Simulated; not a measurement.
Entries from a set of simulations; values are calculated unless marked as measured.

**Co3BiC2: relaxing a made-up structure**

The structure is hexagonal, space group P6/mmm (No. 191). Conventional cell: a = 5.075 Å, b = 5.075 Å, c = 2.835 Å, α = 90.00°, β = 90.00°, γ = 120.00°. Bi has 2 Bi at 2.83 Å and 12 Co at 2.91 Å and 6 C at 2.93 Å nearest. Co has 4 C at 2.04 Å and 6 Co at 2.54 to 2.83 Å and 4 Bi at 2.91 Å nearest. C has 6 Co at 2.04 Å and 5 C at 2.83 to 2.93 Å and 3 Bi at 2.93 Å nearest. Farther neighbours are not listed.

```xyz
6
Lattice="5.0754 0.0000 0.0000 -2.5377 4.3954 0.0000 0.0000 0.0000 2.8345" Properties=species:S:1:pos:R:3 pbc="T T T"
Bi    0.0000    0.0000    0.0000
Co   -1.2689    2.1977    1.4173
Co    1.2689    2.1977    1.4173
Co    2.5377    0.0000    1.4173
C     2.5377    1.4651    0.0000
C     0.0000    2.9303    0.0000
```

```
method               : DFT, PBEsol, plane-wave PAW, files of the set soft_1, scalar-relativistic, ferromagnetic start, cell and ions relaxed at zero pressure; PAW set soft_1
program              : unnamed code
settings             : cutoff 420 eV, 6×6×8 k-mesh, Fermi-Dirac occupations, smearing width 0.05 eV, collinear spin, PAW set soft 1, starting moments 0 2 2 2 0 0 μB
cost                 : 1 run, 41 s in all on 4 threads of Arm Neoverse V2, shared host (the runs of this entry)
notes                : The run is spin-polarised, with a total moment of 0.70 μB a cell (absolute 0.79). The program’s warnings: seeded moment not kept. Spin-orbit coupling is left out, which can matter for elements this heavy.
space group, relaxed : P6/mmm
conventional cell    : a = 5.075, b = 5.075, c = 2.835 Å; α = 90.0°, β = 90.0°, γ = 120.0°
volume per atom      : 10.54 Å³ (guess 12.58)
total moment         : 0.70 μB in the cell of 6 atoms
```

Co3BiC2 relaxes to P6/mmm with a = 5.075, b = 5.075 and c = 2.835 Å. The guessed volume was 19 % too large.

[Logs are printed without paths, hosts, clocks, repeated set-up lines and the standing remarks that a program may print on its own settings, such as how far it seeks lower states.]

[Hosts, paths, dates, database ids (printed as entryN), source tags and the programs' standing remarks are cut or masked in the printed files.]
